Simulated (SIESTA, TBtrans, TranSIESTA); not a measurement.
# Na chain with an N atom bridging one bond: electron transport

Wanted: T(E) and the current-voltage curve of Na chain with an N atom bridging one bond. The current runs along the third cell vector; the first and last atoms are layers of the leads.

Program: SIESTA 5.4.2, TranSIESTA 5.4.2 and TBtrans 5.4.2. Level of theory: PBE, numerical atomic orbitals (SZP), PseudoDojo norm-conserving files converted to PSML; Green functions with half-infinite leads, in the first sound run; inputs show where later runs differ. Results are calculated unless marked as measured.

Most raw output is cut from this account.

## Step 1: Set-up

The cell holds 11 atoms: 10 Na and 1 N. Its edges and angles: a = 9.000 Å, b = 9.000 Å, c = 33.200 Å, α = 90.0°, β = 90.0°, γ = 90.0°. Regions: left electrode layer, 3 atoms (3 Na); scattering region, 5 atoms (4 Na and 1 N); right electrode layer, 3 atoms (3 Na). Vacuum lies along a and b. The structure's axis is c.

Structure file:

```xyz
11
Lattice="9.0000 0.0000 0.0000 0.0000 9.0000 0.0000 0.0000 0.0000 33.2000" Properties=species:S:1:pos:R:3
Na    4.5000    4.5000    1.6500
Na    4.5000    4.5000    4.9500
Na    4.5000    4.5000    8.2500
Na    4.5000    4.5000   11.5500
Na    4.5000    4.5000   14.8500
N     5.6968    4.5000   16.6000
Na    4.5000    4.5000   18.3500
Na    4.5000    4.5000   21.6500
Na    4.5000    4.5000   24.9500
Na    4.5000    4.5000   28.2500
Na    4.5000    4.5000   31.5500
```

## Step 2: Bulk run of the lead

First the electrode alone: a periodic run of one principal layer, saved for the self-energies. Its Fermi level is the reference for all that follows.

The input, ELEC.fdf:

```
SystemLabel ELEC
NumberOfAtoms 3
NumberOfSpecies 2
%block ChemicalSpeciesLabel
  1 11 Na
  2 7 N
%endblock ChemicalSpeciesLabel
LatticeConstant 1.0 Ang
%block LatticeVectors
  9.000000 0.000000 0.000000
  0.000000 9.000000 0.000000
  0.000000 0.000000 9.900000
%endblock LatticeVectors
AtomicCoordinatesFormat Ang
%block AtomicCoordinatesAndAtomicSpecies
  4.500000 4.500000 1.650000 1
  4.500000 4.500000 4.950000 1
  4.500000 4.500000 8.250000 1
%endblock AtomicCoordinatesAndAtomicSpecies
XC.Functional GGA
XC.Authors PBE
PAO.BasisSize SZP
PAO.EnergyShift 0.01 Ry
PAO.SplitNorm 0.15
Mesh.Cutoff 300 Ry
ElectronicTemperature 300 K
Spin non-polarized
MaxSCFIterations 200
SCF.MustConverge true
SCF.DM.Tolerance 0.0001
SCF.H.Tolerance 0.001 eV
SCF.Mixer.Method Pulay
SCF.Mixer.Weight 0.1
SCF.Mixer.History 10
WriteMullikenPop 1
%block kgrid.MonkhorstPack
  1 0 0 0.0
  0 1 0 0.0
  0 0 32 0.0
%endblock kgrid.MonkhorstPack
Diag.ParallelOverK true
TS.HS.Save true
TS.DE.Save true
```

Command:

```
$ OMP_NUM_THREADS=1 mpirun -n 4 siesta ELEC.fdf > main.lead.out
```

It took 3.4 s on 4 MPI ranks of Arm Neoverse V1, shared host; peak memory 0.75 GiB.

This step gave:

```
free energy                                    : -3727.1388 eV
Fermi energy                                   : -2.647 eV
orbitals                                       : 24
largest coupling past the next principal layer : 0 eV
```

SIESTA lists orbital radii in bohr. The longest on the lead's atoms, 8.81 bohr, is 4.66 Å, so two such orbitals overlap up to 9.32 Å; the nearest atoms of layers two apart are 13.20 Å apart. The projectors of the pseudopotentials let the Hamiltonian reach a little farther than the overlap.

The open system couples each principal layer to its neighbours alone. The stored Hamiltonian has no element past the next layer.

## Step 3: The junction at zero bias, case first run

This step: PBE, numerical atomic orbitals (SZP), PseudoDojo norm-conserving files converted to PSML; open system by non-equilibrium Green functions (TranSIESTA 5.4.2).

Now the junction itself. A periodic cycle gives a start, then the density is found from Green functions with open boundaries, summed on a complex contour that starts below the deepest valence shell.

The input, DEV.fdf:

```
SystemLabel DEV
NumberOfAtoms 11
NumberOfSpecies 2
%block ChemicalSpeciesLabel
  1 11 Na
  2 7 N
%endblock ChemicalSpeciesLabel
LatticeConstant 1.0 Ang
%block LatticeVectors
  9.000000 0.000000 0.000000
  0.000000 9.000000 0.000000
  0.000000 0.000000 33.200000
%endblock LatticeVectors
AtomicCoordinatesFormat Ang
%block AtomicCoordinatesAndAtomicSpecies
  4.500000 4.500000 1.650000 1
  4.500000 4.500000 4.950000 1
  4.500000 4.500000 8.250000 1
  4.500000 4.500000 11.550000 1
  4.500000 4.500000 14.850000 1
  5.696797 4.500000 16.600000 2
  4.500000 4.500000 18.350000 1
  4.500000 4.500000 21.650000 1
  4.500000 4.500000 24.950000 1
  4.500000 4.500000 28.250000 1
  4.500000 4.500000 31.550000 1
%endblock AtomicCoordinatesAndAtomicSpecies
XC.Functional GGA
XC.Authors PBE
PAO.BasisSize SZP
PAO.EnergyShift 0.01 Ry
PAO.SplitNorm 0.15
Mesh.Cutoff 300 Ry
ElectronicTemperature 300 K
Spin non-polarized
MaxSCFIterations 200
SCF.MustConverge true
SCF.DM.Tolerance 0.002
SCF.H.Tolerance 0.03 eV
TS.SCF.DM.Tolerance 0.0001
TS.SCF.H.Tolerance 2.205e-04 Ry
SCF.Mixer.Method Pulay
SCF.Mixer.Weight 0.1
SCF.Mixer.History 10
WriteMullikenPop 1
%block kgrid.MonkhorstPack
  1 0 0 0.0
  0 1 0 0.0
  0 0 5 0.0
%endblock kgrid.MonkhorstPack
%block TS.Elecs
  Left
  Right
%endblock TS.Elecs
%block TS.Elec.Left
  HS ELEC.TSHS
  DM-init bulk
  chemical-potential Left
  semi-inf-direction -A3
  electrode-position 1
  bulk true
  Eta 0.0001 eV
  Out-of-core true
  tbt.Out-of-core false
%endblock TS.Elec.Left
%block TS.Elec.Right
  HS ELEC.TSHS
  DM-init bulk
  chemical-potential Right
  semi-inf-direction +A3
  electrode-position end -1
  bulk true
  Eta 0.0001 eV
  Out-of-core true
  tbt.Out-of-core false
%endblock TS.Elec.Right
%block TS.ChemPots
  Left
  Right
%endblock TS.ChemPots
%block TS.ChemPot.Left
  mu V/2
  contour.eq
    begin
      C-Left
      T-Left
    end
%endblock TS.ChemPot.Left
%block TS.Contour.C-Left
  part circle
  from -80.0 eV + V/2 to -10 kT + V/2
  points 40
  method g-legendre
%endblock TS.Contour.C-Left
%block TS.Contour.T-Left
  part tail
  from prev to inf
  points 10
  method g-fermi
%endblock TS.Contour.T-Left
%block TS.ChemPot.Right
  mu -V/2
  contour.eq
    begin
      C-Right
      T-Right
    end
%endblock TS.ChemPot.Right
%block TS.Contour.C-Right
  part circle
  from -80.0 eV - V/2 to -10 kT - V/2
  points 40
  method g-legendre
%endblock TS.Contour.C-Right
%block TS.Contour.T-Right
  part tail
  from prev to inf
  points 10
  method g-fermi
%endblock TS.Contour.T-Right
TS.Elecs.Neglect.Principal true
TS.Contours.Eq.Pole 2.5 eV
%block TS.Contours.nEq
  neq
%endblock TS.Contours.nEq
%block TS.Contour.nEq.neq
  part line
  from -|V|/2 - 5 kT to |V|/2 + 5 kT
  delta 0.02 eV
  method mid-rule
%endblock TS.Contour.nEq.neq
SaveElectrostaticPotential true
DM.UseSaveDM true
SolutionMethod transiesta
TS.Voltage 0 eV
TS.SCF.dQ.Converge false
TS.Contours.nEq.Eta 0.005 eV
```

Command:

```
$ OMP_NUM_THREADS=1 mpirun -n 4 siesta DEV.fdf > main.scf0.out
```

Wall time 2.6 min (4 MPI ranks); peak memory 1.1 GiB.

This step gave:

- orbitals: 89
- excess charge of the open region: 0.0234 e

The open region is not held to a fixed charge; it ends 0.023 electron over neutrality, which is small.

## Step 4: Transmission at zero bias, case first run

This step: PBE, numerical atomic orbitals (SZP), PseudoDojo norm-conserving files converted to PSML; open system by non-equilibrium Green functions (TBtrans 5.4.2).

T(E) comes from the Green function of the saved Hamiltonian with both leads attached, energy by energy.

The input, TBT.fdf:

```
TS.Voltage 0 eV
%block TBT.k
  1 0 0 0.0
  0 1 0 0.0
  0 0 1 0.0
%endblock TBT.k
%block TBT.Contour.line
  from -2.0125 eV to 2.0125 eV
  delta 0.025 eV
  method mid-rule
%endblock TBT.Contour.line
TBT.T.Bulk true
TBT.DOS.Gf true
TBT.T.Eig 3
TBT.Elecs.Eta 0.0001 eV
TBT.DOS.A true
TBT.Current.Orb true
%include DEV.fdf
```

Command:

```
$ OMP_NUM_THREADS=1 mpirun -n 4 tbtrans TBT.fdf > main.tbt0.out
```

Elapsed: 0.71 s, on 4 MPI ranks; peak memory 0.18 GiB.

This step gave:

```
transmission at the Fermi level : 0.003420
open channels of the lead       : 0.9995
conductance                     : 0.01805 G₀
thermopower                     : 122.6 μV/K
```

One spin; set to 0 where a lead has no channel. Table of transmission by energy, zero at the Fermi level:

energy (eV), transmission and a bar:
```
   -2.000      0.000 
   -1.900      0.000 
   -1.800      0.000 
   -1.700      0.000 
   -1.600      0.000 
   -1.500      0.000 
   -1.400      0.000 
   -1.300      0.000 
   -1.200      0.000 
   -1.100      0.000 
   -1.000      0.000 
   -0.900      0.000 
   -0.800      0.112 ###
   -0.700      0.494 ###############
   -0.600      0.919 ############################
   -0.525      1.000 ##############################
   -0.500      0.997 ##############################
   -0.400      0.968 #############################
   -0.300      0.990 ##############################
   -0.200      0.867 ##########################
   -0.100      0.122 ####
    0.000      0.003 
    0.100      0.043 #
    0.200      0.072 ##
    0.300      0.089 ###
    0.400      0.099 ###
    0.500      0.106 ###
    0.600      0.112 ###
    0.700      0.117 ####
    0.800      0.123 ####
    0.900      0.129 ####
    1.000      0.136 ####
    1.100      0.144 ####
    1.200      0.152 #####
    1.300      0.161 #####
    1.400      0.169 #####
    1.500      0.176 #####
    1.600      0.180 #####
    1.625      0.181 #####
    1.700      0.179 #####
    1.800      0.168 #####
    1.900      0.155 #####
    2.000      0.135 ####
```

Mulliken DOS an atom, one spin over height of the atomic layer and energy from the Fermi level.

log10 of the mean of each cell in states/eV; the least values stand at a floor. Values, 12 rows by 5 columns:
```
-0.3 -0.6 -1.1 -0.6 -0.3
-0.9 -0.6 -1.0 -0.6 -0.9
-0.9 -0.6 -0.9 -0.6 -0.9
-0.8 -0.7 -0.8 -0.7 -0.8
-0.6 -0.8 -0.6 -0.8 -0.6
-0.4 -0.9 -0.2 -0.9 -0.4
-0.5 -0.4  0.3 -0.4 -0.5
-0.4 -0.4  0.1 -0.4 -0.4
-0.4 -0.7 -0.4 -0.7 -0.4
-4.1 -5.5 -4.9 -5.5 -4.1
-4.2 -5.5 -5.3 -5.5 -4.2
-4.2 -5.5 -5.5 -5.5 -4.2
```
Columns: height of the atomic layer (Å) from 11.6 to 21.6 (not evenly spaced); rows upwards: energy from the Fermi level (eV) from -2 to 2.

One spin. Table of open channels of the lead by energy, zero at the Fermi level:

energy (eV), open channels of the lead and a bar:
```
   -0.900       0.00 
   -0.800       1.00 ##########
   -0.700       1.00 ##########
   -0.600       1.00 ##########
   -0.500       1.00 ##########
   -0.400       1.00 ##########
   -0.300       1.00 ##########
   -0.200       1.00 ##########
   -0.100       1.00 ##########
    0.000       1.00 ##########
    0.100       1.00 ##########
    0.200       1.00 ##########
    0.300       1.00 ##########
    0.400       1.00 ##########
    0.500       1.00 ##########
    0.600       1.00 ##########
    0.700       1.00 ##########
    0.800       1.00 ##########
    0.900       1.00 ##########
    1.000       1.00 ##########
    1.100       1.00 ##########
    1.200       1.00 ##########
    1.300       1.00 ##########
    1.400       1.00 ##########
    1.500       1.00 ##########
    1.600       1.00 ##########
    1.700       1.00 ##########
    1.800       1.00 ##########
    1.900       3.00 ##############################
    2.000       3.00 ##############################
```

One spin; device region. Table of density of states, device by energy, zero at the Fermi level; read off at these points:

| energy (eV) | density of states, device (states/eV) |
| --- | --- |
| -1.00 | 2.3e-4 |
| -0.90 | 0.00147 |
| -0.80 | 2.29 |
| -0.70 | 3.69 |
| -0.68 | 3.79 |
| -0.60 | 3.51 |
| -0.50 | 2.67 |
| -0.40 | 2.35 |
| -0.30 | 2.68 |
| -0.20 | 4.07 |
| -0.18 | 4.31 |
| -0.10 | 3.58 |
| 0.00 | 2.21 |
| 0.10 | 1.69 |
| 0.20 | 1.45 |
| 0.30 | 1.30 |
| 0.40 | 1.19 |
| 0.50 | 1.09 |
| 0.60 | 1.02 |
| 0.70 | 0.954 |
| 0.80 | 0.901 |
| 0.90 | 0.861 |
| 1.00 | 0.831 |
| 1.10 | 0.811 |
| 1.20 | 0.802 |
| 1.30 | 0.802 |
| 1.40 | 0.808 |
| 1.50 | 0.820 |
| 1.60 | 0.835 |
| 1.70 | 0.848 |
| 1.80 | 0.863 |
| 1.90 | 1.94 |
| 2.00 | 2.42 |

Table of eigenchannel transmission by energy, zero at the Fermi level:

| energy (eV) | channel 1 | channel 2 | channel 3 |
| --- | --- | --- | --- |
| -2.000 | 8.9e-10 | 4.2e-16 | 1.7e-16 |
| -1.800 | 8.8e-10 | 4.4e-16 | 1.8e-16 |
| -1.600 | 8.8e-10 | 4.5e-16 | 3.7e-16 |
| -1.400 | 8.8e-10 | 3.6e-15 | 4.2e-16 |
| -1.200 | 9.0e-10 | 1.2e-13 | 4.0e-16 |
| -1.000 | 1.1e-9 | 2.1e-11 | 3.9e-16 |
| -0.800 | 0.112 | 8.2e-10 | 4.0e-16 |
| -0.600 | 0.919 | 7.9e-10 | 4.4e-16 |
| -0.400 | 0.968 | 7.5e-10 | 1.7e-15 |
| -0.200 | 0.867 | 6.7e-10 | 2.8e-15 |
| 0.000 | 0.00342 | 2.4e-9 | 5.0e-14 |
| 0.200 | 0.0719 | 9.1e-10 | 1.2e-15 |
| 0.400 | 0.0992 | 8.4e-10 | 5.2e-16 |
| 0.600 | 0.112 | 8.2e-10 | 3.9e-16 |
| 0.800 | 0.123 | 8.0e-10 | 4.1e-16 |
| 1.000 | 0.136 | 7.8e-10 | 7.7e-16 |
| 1.200 | 0.152 | 7.7e-10 | 2.9e-15 |
| 1.400 | 0.169 | 7.6e-10 | 2.0e-14 |
| 1.600 | 0.180 | 7.5e-10 | 3.7e-13 |
| 1.800 | 0.168 | 8.3e-10 | 2.9e-10 |
| 2.000 | 0.133 | 0.00246 | 1.4e-4 |

The conductance is 0.0180 G0. That is a thermal mean; T at the Fermi level itself gives 0.00342 G0. By hand: With G0 = 2e²/h = 77.48 µS, G = 0.0180 × 77.48 µS = 1.40 µS, a resistance of 715 kΩ.

## Step 5: Self-consistent junction under bias, bias 0.25 V

This step: PBE, numerical atomic orbitals (SZP), PseudoDojo norm-conserving files converted to PSML; open system by non-equilibrium Green functions (TranSIESTA 5.4.2).

The lower lead's level is set to +0.125 eV and the upper one's to -0.125 eV. The run starts from the density of the voltage before, since a large jump in bias often fails to converge.

DEV.fdf: that of step 3 with these lines changed.

```diff
@@ -35,3 +35,3 @@
 Spin non-polarized
-MaxSCFIterations 200
+MaxSCFIterations 120
 SCF.MustConverge true
@@ -40,6 +40,6 @@
 TS.SCF.DM.Tolerance 0.0001
-TS.SCF.H.Tolerance 2.205e-04 Ry
+TS.SCF.H.Tolerance 3.675e-04 Ry
 SCF.Mixer.Method Pulay
 SCF.Mixer.Weight 0.1
-SCF.Mixer.History 10
+SCF.Mixer.History 4
 WriteMullikenPop 1
@@ -134,3 +134,3 @@
 SolutionMethod transiesta
-TS.Voltage 0 eV
+TS.Voltage 0.25 eV
 TS.SCF.dQ.Converge false
```

Command:

```
$ OMP_NUM_THREADS=1 mpirun -n 4 siesta DEV.fdf > main.scf0.25.out
```

The job ended after 21 s (4 MPI ranks; peak memory 1.1 GiB).

Numbers from this step:

| Quantity | Value |
| --- | --- |
| excess charge of the open region | 0.0222 e |

Electrostatic, mean over the points within 1.5 Å of the atoms' projections. Table of potential energy less that at 0 V, bias 0.25 V by z:

| z (Å) | potential energy less that at 0 V, bias 0.25 V (eV) |
| --- | --- |
| 0 | 0.125 |
| 2 | 0.122 |
| 4 | 0.119 |
| 6 | 0.115 |
| 8 | 0.111 |
| 10 | 0.142 |
| 12 | 0.152 |
| 14 | 0.0321 |
| 16 | -0.0365 |
| 18 | -0.0306 |
| 20 | -0.0817 |
| 22 | -0.143 |
| 24 | -0.130 |
| 26 | -0.119 |
| 28 | -0.120 |
| 30 | -0.122 |
| 32 | -0.124 |

The open region is not held to a fixed charge; it ends 0.022 electron over neutrality, which is small.

## Step 6: Transmission and current under bias, bias 0.25 V

This step: PBE, numerical atomic orbitals (SZP), PseudoDojo norm-conserving files converted to PSML; open system by non-equilibrium Green functions (TBtrans 5.4.2).

The transmission is formed anew from the Hamiltonian under bias, and the current is its integral weighted by the difference of the leads' Fermi functions.

TBT.fdf: that of step 4 with these lines changed.

```diff
@@ -1,2 +1,2 @@
-TS.Voltage 0 eV
+TS.Voltage 0.25 eV
 %block TBT.k
```

Command:

```
$ OMP_NUM_THREADS=1 mpirun -n 4 tbtrans TBT.fdf > main.tbt0.25.out
```

The job ended after 0.69 s (4 MPI ranks; peak memory 0.19 GiB).

Numbers from this step:

```
transmission at the Fermi level : 0.01746
current                         : 8.69e-7 A, both spins
```

One spin; bias 0.25 V; set to 0 where a lead has no channel. Transmission against energy, zero at the mean Fermi level:

energy (eV), transmission and a bar:
```
   -2.000      0.000 
   -1.800      0.000 
   -1.600      0.000 
   -1.400      0.000 
   -1.200      0.000 
   -1.000      0.000 
   -0.800      0.000 
   -0.600      0.941 #############################
   -0.400      0.947 #############################
   -0.300      0.976 ##############################
   -0.200      0.568 #################
    0.000      0.017 #
    0.200      0.082 ###
    0.400      0.105 ###
    0.600      0.117 ####
    0.800      0.127 ####
    1.000      0.140 ####
    1.200      0.155 #####
    1.400      0.171 #####
    1.600      0.179 ######
    1.800      0.168 #####
    2.000      0.116 ####
```

The current is 0.869 μA for both spins, so I/V is 0.0449 G0. TBtrans prints one spin, half of that.

## Step 7: Self-consistent junction under bias, bias 0.5 V

This step: PBE, numerical atomic orbitals (SZP), PseudoDojo norm-conserving files converted to PSML; open system by non-equilibrium Green functions (TranSIESTA 5.4.2).

The bias moves on to 0.5 V from the last converged density.

DEV.fdf: that of step 5 with these lines changed.

```diff
@@ -134,3 +134,3 @@
 SolutionMethod transiesta
-TS.Voltage 0.25 eV
+TS.Voltage 0.5 eV
 TS.SCF.dQ.Converge false
```

Command:

```
$ OMP_NUM_THREADS=1 mpirun -n 4 siesta DEV.fdf > main.scf0.5.out
```

The job ended after 33 s (4 MPI ranks; peak memory 1.1 GiB).

Electrostatic, mean over the points within 1.5 Å of the atoms' projections. The potential energy less that at 0 V, bias 0.5 V by z:

| z (Å) | potential energy less that at 0 V, bias 0.5 V (eV) |
| --- | --- |
| 0 | 0.250 |
| 1 | 0.247 |
| 2 | 0.244 |
| 3 | 0.241 |
| 4 | 0.238 |
| 5 | 0.235 |
| 6 | 0.232 |
| 7 | 0.228 |
| 8 | 0.226 |
| 9 | 0.234 |
| 10 | 0.264 |
| 11 | 0.292 |
| 12 | 0.277 |
| 13 | 0.208 |
| 14 | 0.103 |
| 15 | 0.0227 |
| 16 | -0.00805 |
| 17 | -0.00886 |
| 18 | -0.0273 |
| 19 | -0.0423 |
| 20 | -0.111 |
| 21 | -0.205 |
| 22 | -0.274 |
| 23 | -0.295 |
| 24 | -0.272 |
| 25 | -0.248 |
| 26 | -0.242 |
| 27 | -0.240 |
| 28 | -0.240 |
| 29 | -0.242 |
| 30 | -0.244 |
| 31 | -0.246 |
| 32 | -0.248 |
| 33 | -0.251 |

The open region is not held to a fixed charge; it ends 0.022 electron over neutrality, which is small.

## Step 8: Transmission and current under bias, bias 0.5 V

This step: PBE, numerical atomic orbitals (SZP), PseudoDojo norm-conserving files converted to PSML; open system by non-equilibrium Green functions (TBtrans 5.4.2).

TBT.fdf: that of step 6 with these lines changed.

```diff
@@ -1,2 +1,2 @@
-TS.Voltage 0.25 eV
+TS.Voltage 0.5 eV
 %block TBT.k
```

Command:

```
$ OMP_NUM_THREADS=1 mpirun -n 4 tbtrans TBT.fdf > main.tbt0.5.out
```

The job ended after 0.72 s (4 MPI ranks; peak memory 0.19 GiB).

One spin; bias 0.5 V; set to 0 where a lead has no channel. Table of transmission by energy, zero at the mean Fermi level:

| energy (eV) | transmission |
| --- | --- |
| -2.000 | 0 |
| -1.800 | 0 |
| -1.600 | 0 |
| -1.400 | 0 |
| -1.200 | 0 |
| -1.000 | 0 |
| -0.800 | 0 |
| -0.600 | 0.632 |
| -0.400 | 0.909 |
| -0.350 | 0.913 |
| -0.200 | 0.385 |
| 0.000 | 0.0316 |
| 0.200 | 0.0953 |
| 0.400 | 0.116 |
| 0.600 | 0.125 |
| 0.800 | 0.134 |
| 1.000 | 0.146 |
| 1.200 | 0.161 |
| 1.400 | 0.174 |
| 1.500 | 0.177 |
| 1.600 | 0.175 |
| 1.800 | 0.159 |
| 2.000 | 0.0134 |

The current is 5.17 μA for both spins, so I/V is 0.133 G0. TBtrans prints one spin, half of that.

## Step 9: The open system under bias, bias 0.75 V

This step: PBE, numerical atomic orbitals (SZP), PseudoDojo norm-conserving files converted to PSML; open system by non-equilibrium Green functions (TranSIESTA 5.4.2).

The bias moves on to 0.75 V from the last converged density.

DEV.fdf: that of step 7 with these lines changed.

```diff
@@ -134,3 +134,3 @@
 SolutionMethod transiesta
-TS.Voltage 0.5 eV
+TS.Voltage 0.75 eV
 TS.SCF.dQ.Converge false
```

Command:

```
$ OMP_NUM_THREADS=1 mpirun -n 4 siesta DEV.fdf > main.scf0.75.out
```

Run time: 32 s. Hardware: 4 MPI ranks; peak memory 1.1 GiB.

Electrostatic, mean over the points within 1.5 Å of the atoms' projections. Potential energy less that at 0 V, bias 0.75 V against z:

z (Å), potential energy less that at 0 V, bias 0.75 V (eV) and a bar from the least value:
```
        0      0.375 ##############################
        1      0.369 ##############################
        2      0.364 ##############################
        3      0.358 #############################
        4      0.351 #############################
        5      0.345 #############################
        6      0.338 #############################
        7      0.332 ############################
        8      0.329 ############################
        9      0.333 ############################
       10      0.348 #############################
       11      0.370 ##############################
       12      0.348 #############################
       13      0.251 #########################
       14      0.102 ####################
       15     -0.005 ################
       16      0.033 #################
       17      0.093 ###################
       18     -0.012 ###############
       19     -0.025 ###############
       20     -0.115 ############
       21     -0.249 #######
       22     -0.363 ##
       23     -0.423 
       24     -0.415 
       25     -0.382 ##
       26     -0.366 ##
       27     -0.359 ##
       28     -0.357 ##
       29     -0.359 ##
       30     -0.362 ##
       31     -0.366 ##
       32     -0.371 ##
       33     -0.376 ##
```

The open region is not held to a fixed charge; it ends 0.019 electron over neutrality, which is small.

[end of part 1 of 2]

[Logs are printed without paths, hosts, clocks, repeated set-up lines and the standing remarks that a program may print on its own settings, such as how far it seeks lower states.]

[Hosts, paths, dates, database ids (printed as entryN), source tags and the programs' standing remarks are cut or masked in the printed files.]
